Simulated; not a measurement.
# 1T-TaSe2 bilayer (AA) in a perpendicular field, part 3 of 3

Wanted: the out-of-plane response of the 1T-TaSe2 bilayer (AA). A positive field points along +c.

Plane-wave DFT, PBE-D4, built-in PAW.

So far. Step 8 (Atoms held, field -0.25 V/Å): The dipole is -0.168 e·Å.

## (9) Response, atoms held

This step: plane-wave DFT, PBE-D4, built-in PAW; response to a field along the normal, atoms held.

The dipoles give the slope, and the difference of two potentials shows where the field is screened.

This step gave:

* equivalent conductor thickness p/(ε₀AE): 11.79 Å
* distance between the outer atoms: 9.583 Å

The dipole of the cell by applied field:

| applied field (V/Å) | dipole of the cell (e·Å) |
| --- | --- |
| -0.250 | -0.168 |
| -0.030 | -0.0202 |
| 0.000 | 0 |
| 0.030 | 0.0202 |
| 0.150 | 0.101 |
| 0.250 | 0.168 |

Local field over the applied field, running mean. From the potentials at -0.03 and 0.03 V/Å; running mean over 2.5 Å. Local field over applied field against z:

| z (Å) | local field over applied field |
| --- | --- |
| 5 | 0.995 |
| 6 | 0.962 |
| 7 | 0.792 |
| 8 | 0.457 |
| 9 | 0.142 |
| 10 | 0.0337 |
| 11 | 0.0178 |
| 12 | 0.00455 |
| 13 | -0.00505 |
| 14 | -0.00522 |
| 15 | -0.00245 |
| 16 | 0.0135 |
| 17 | 0.0198 |
| 18 | 0.0573 |
| 19 | 0.256 |
| 20 | 0.604 |
| 21 | 0.891 |
| 22 | 0.983 |
| 23 | 0.998 |

Electrons, planar mean, per unit field. Table of induced electron density by z:

| z (Å) | induced electron density (e/Å³ per V/Å) |
| --- | --- |
| 4.5 | 7.4e-6 |
| 5.0 | 2.2e-5 |
| 5.5 | 6.4e-5 |
| 6.0 | 1.8e-4 |
| 6.5 | 4.8e-4 |
| 7.0 | 0.00119 |
| 7.5 | 0.00256 |
| 8.0 | 0.00357 |
| 8.5 | 0.00174 |
| 9.0 | 7.2e-4 |
| 9.5 | 7.3e-4 |
| 10.0 | -6.0e-4 |
| 10.5 | -7.0e-6 |
| 11.0 | 9.7e-5 |
| 11.5 | 2.7e-4 |
| 12.0 | 1.4e-4 |
| 12.5 | -3.4e-5 |
| 13.0 | -5.3e-5 |
| 13.5 | -1.4e-5 |
| 14.0 | 9.5e-6 |
| 14.5 | 4.8e-5 |
| 15.0 | 4.3e-5 |
| 15.5 | -1.1e-4 |
| 16.0 | -2.7e-4 |
| 16.5 | 2.6e-6 |
| 17.0 | -2.9e-4 |
| 17.5 | 7.8e-4 |
| 18.0 | -5.9e-4 |
| 18.5 | -7.1e-4 |
| 19.0 | -0.00140 |
| 19.5 | -0.00347 |
| 20.0 | -0.00283 |
| 20.5 | -0.00137 |
| 21.0 | -5.6e-4 |
| 21.5 | -2.1e-4 |
| 22.0 | -7.6e-5 |
| 22.5 | -2.6e-5 |
| 23.0 | -8.8e-6 |

By hand: between -0.03 and 0.03 V/Å the dipole changes by 0.04039 e·Å, a slope of 0.6731 e·Å²/V. A perfect conductor of thickness t has p = ε₀AEt, so t = 180.95 × 0.6731 / 10.334 = 11.79 Å (e/ε₀ = 180.95 V·Å, A in Å²).

The induced dipole is that of a conductor 11.79 Å thick.

## (10) The same run with other settings

This step: plane-wave DFT, PBE-D4, built-in PAW.

An input spoilt on purpose, to show how the run answers: it repeats the earlier run at 0.03 V/Å with efield.amplitude from 0.03 to 0 and efield.dipole_correction from true to false, and scf.max_iter set to 50.

The input, input.yaml:

```yaml
crystal:
  lattice:
    - [3.4543749953, 0.0, 0.0]
    - [-1.7271874976, 2.9915765001, 0.0]
    - [0.0, 0.0, 27.5825062659]
  atoms:
    - { symbol: Se, position: [0.6666666667, 0.3333333333, 0.3262937716] }
    - { symbol: Ta, position: [0.0, 0.0, 0.3869410483] }
    - { symbol: Se, position: [0.3333333333, 0.6666666667, 0.4471443148] }
    - { symbol: Se, position: [0.6666666667, 0.3333333333, 0.5528556852] }
    - { symbol: Ta, position: [0.0, 0.0, 0.6130589517] }
    - { symbol: Se, position: [0.3333333333, 0.6666666667, 0.6737062284] }
kpoints:
  mp_grid: { grid: [18, 18, 1] }
  band_path:
    path: [[0, 0, 0], [0.5, 0, 0], [0.33333333, 0.33333333, 0], [0, 0, 0]]
    npoints: 16
hamiltonian:
  xc: pbe
  dispersion: d4
scf:
  occupations: { method: fermi_dirac, width: 0.05 }
  convergence: { dr2_threshold: 1.0e-10 }
  max_iter: 50
efield:
  axis: 3
  dipole_correction: false
  ramp_position: 0.97
  ramp_width: 0.06
  amplitude: 0
output:
  write_potential: true
  write_density: true
  volumetric_format: npy
```

Command:

```console
$ dft run input.yaml --threads 4 --pin off --max-ram 12288MiB --backend cpu --events-out ev --progress --plain --runs-dir out
```

Numbers of over 12 decimals in the logs are rounded to 6 here.

The log of the run:

```text
Error: invalid value for `efield.amplitude`: is zero with dipole_correction: false — the section would apply nothing; set a non-zero amplitude, enable dipole_correction, or remove the block
```

Run time: 0.03 s. Hardware: 4 threads of Arm Neoverse V1, shared host; peak memory 0.031 GiB.

The input was rejected at the start.

The program's message: “Error: invalid value for `efield.amplitude`: is zero with dipole_correction: false — the section would apply nothing; set a non-zero amplitude, enable dipole_correction, or remove the block”

The fault put into the input: a field block that applies nothing.

## (11) The same run with other settings: scf.eigensolver.kind = "davidson"

Another changed input: it repeats the earlier run at 0.03 V/Å with scf.eigensolver.kind to davidson.

input.yaml: that of step 10 with these lines changed.

```diff
@@ -23,9 +23,9 @@
   convergence: { dr2_threshold: 1.0e-10 }
-  max_iter: 50
+  eigensolver: { kind: davidson }
 efield:
   axis: 3
-  dipole_correction: false
+  dipole_correction: true
   ramp_position: 0.97
   ramp_width: 0.06
-  amplitude: 0
+  amplitude: 0.03
 output:
```

The log of the run:

```text
[...]
Crystal: 6 atoms, lattice volume = 285.038 Å³
Basis set: ecut = 420 eV, 5529 PW (Γ)
Bands: 54, of which v1, the nominal top of the filled ones, is band 45 counted from 1 (44 counted from 0)
Symmetry: 6 space group operations
k-points: 37 of 324 (time reversal used)
[...]
SCF iter  11: F=-41747.478134 eV  HF=-41747.478134 eV  |F-HF|=8.73e-11  |Δ(HF+E_count)|=  2.33e-10  Δρ=1.09e-7  dr2=3.36e-11  ethr=1.61e-12 (applied; sched 1.06e-12)  p=0.020 e·Å  D=1.28e-2 V/Å  ΔV_dip=-0.35 eV  dr2_dipole=4.78e-14  V_vac-E_F(+/−)=4.92/4.51 eV  ⟨swp⟩=3.0  Hψ=3923  notcnv=0
the search or the solves at the SCF's close seem to have found levels that the self-consistency loop had missed (the run counts 1). By its estimate they hold under 1e-12 electrons; where the run keeps them, the occupations were computed again with them
SCF 1 converged in 11 iterations: F = -41747.478134 eV  dr2 = 3.36e-11
[...]
SCF converged after 11 iterations
Free energy (F): -41747.478134 eV
[...]
Internal energy: -41747.447093 eV  (E = F + TS)
E sigma→0 (E₀):  -41747.462613 eV
Entropy (-TS):   -0.031040 eV (-5.173 meV/atom)
Fermi energy:    2.907056 eV
Dipole field:    D = 0.012819 V/Å  (p = 0.020193 e·Å, saw-weighted, corrected)
Work function:   not extracted (applied field tilts the vacuum); planar V_es + V_field profile in the machine report
[...]
--- Band table (eV; the first three rows and the last of 37) ---
  k-point 0: bands = [... 41 lower, 2.8392, 2.8456, 2.9498, 2.9498, 3.1624, 3.1624, 3.1731, 3.1731, ... 5 higher]
  k-point 1: bands = [... 41 lower, 2.3312, 2.5028, 2.5936, 2.9101, 3.2350, 3.4600, 3.4932, 3.5285, ... 5 higher]
  k-point 2: bands = [... 41 lower, 1.5273, 2.0827, 2.1798, 2.8549, 3.1244, 3.6795, 3.8953, 3.9380, ... 5 higher]
  k-point 36: bands = [... 41 lower, -0.3816, -0.3765, -0.2877, 4.1762, 4.1769, 4.4126, 4.4254, 4.5969, ... 5 higher]
```

Wall time 33 s (4 threads); peak memory 0.91 GiB; 2.2 min of CPU time.

This step gave:

```
energy at zero smearing : -41747.4626 eV
dipole along the normal : 0.02019 e·Å
```

Electronic bands along the path, in eV, zero at the Fermi level:

| point | band 41 | band 42 | band 43 | band 44 | band 45 | band 46 | band 47 | band 48 |
| --- | --- | --- | --- | --- | --- | --- | --- | --- |
| Γ | -0.07 | -0.07 | -0.06 | 0.04 | 0.04 | 0.26 | 0.26 | 0.27 |
| halfway | -2.27 | -1.72 | -1.49 | -1.37 | -0.59 | -0.41 | 1.25 | 1.65 |
| M | -2.99 | -2.32 | -1.53 | -1.33 | -1.22 | -0.99 | 2.35 | 2.35 |
| halfway | -3.34 | -3.11 | -2.81 | -2.57 | -0.02 | 0.32 | 2.01 | 2.15 |
| K | -3.43 | -3.29 | -3.28 | -3.19 | 1.27 | 1.27 | 1.51 | 1.52 |
| halfway | -2.79 | -2.76 | -1.96 | -1.72 | 0.16 | 0.36 | 0.78 | 1.04 |
| Γ | -0.07 | -0.07 | -0.06 | 0.04 | 0.04 | 0.26 | 0.26 | 0.27 |

| quantity | this run | earlier run | difference |
| --- | --- | --- | --- |
| dipole along the normal (e·Å) | 0.02019 | 0.02019 | -1.5e-7 |

The dipole moves by under 0.5 % or 5e-5 e·Å.

Of the bands kept, 3 cross the Fermi level on this path.

## (12) Summary of results

```json
{
 "gap without field": "none",
 "work function, upper face": "4.72 eV",
 "equivalent conductor thickness, atoms held": "11.8 Å"
}
```

The induced dipole equals that of a perfect conductor 11.79 Å thick, while the outer atoms lie 9.58 Å apart. There is no gap over 0.03 eV, with or without the field. The first relaxation ran with spin and lost its moment, and the later runs have none; other magnetic states were not tried. Spin-orbit coupling is left out, which matters for the bands of elements this heavy.

[Logs are printed without paths, hosts, clocks, repeated set-up lines and the standing remarks that a program may print on its own settings, such as how far it seeks lower states.]

[Hosts, paths, dates, database ids (printed as entryN), source tags and the programs' standing remarks are cut or masked in the printed files.]

[Maps of the electrostatic potential energy from the program leave out the sawtooth potential of an applied field or a dipole correction, so their vacuum need not be flat; planar profiles and work functions include it.]
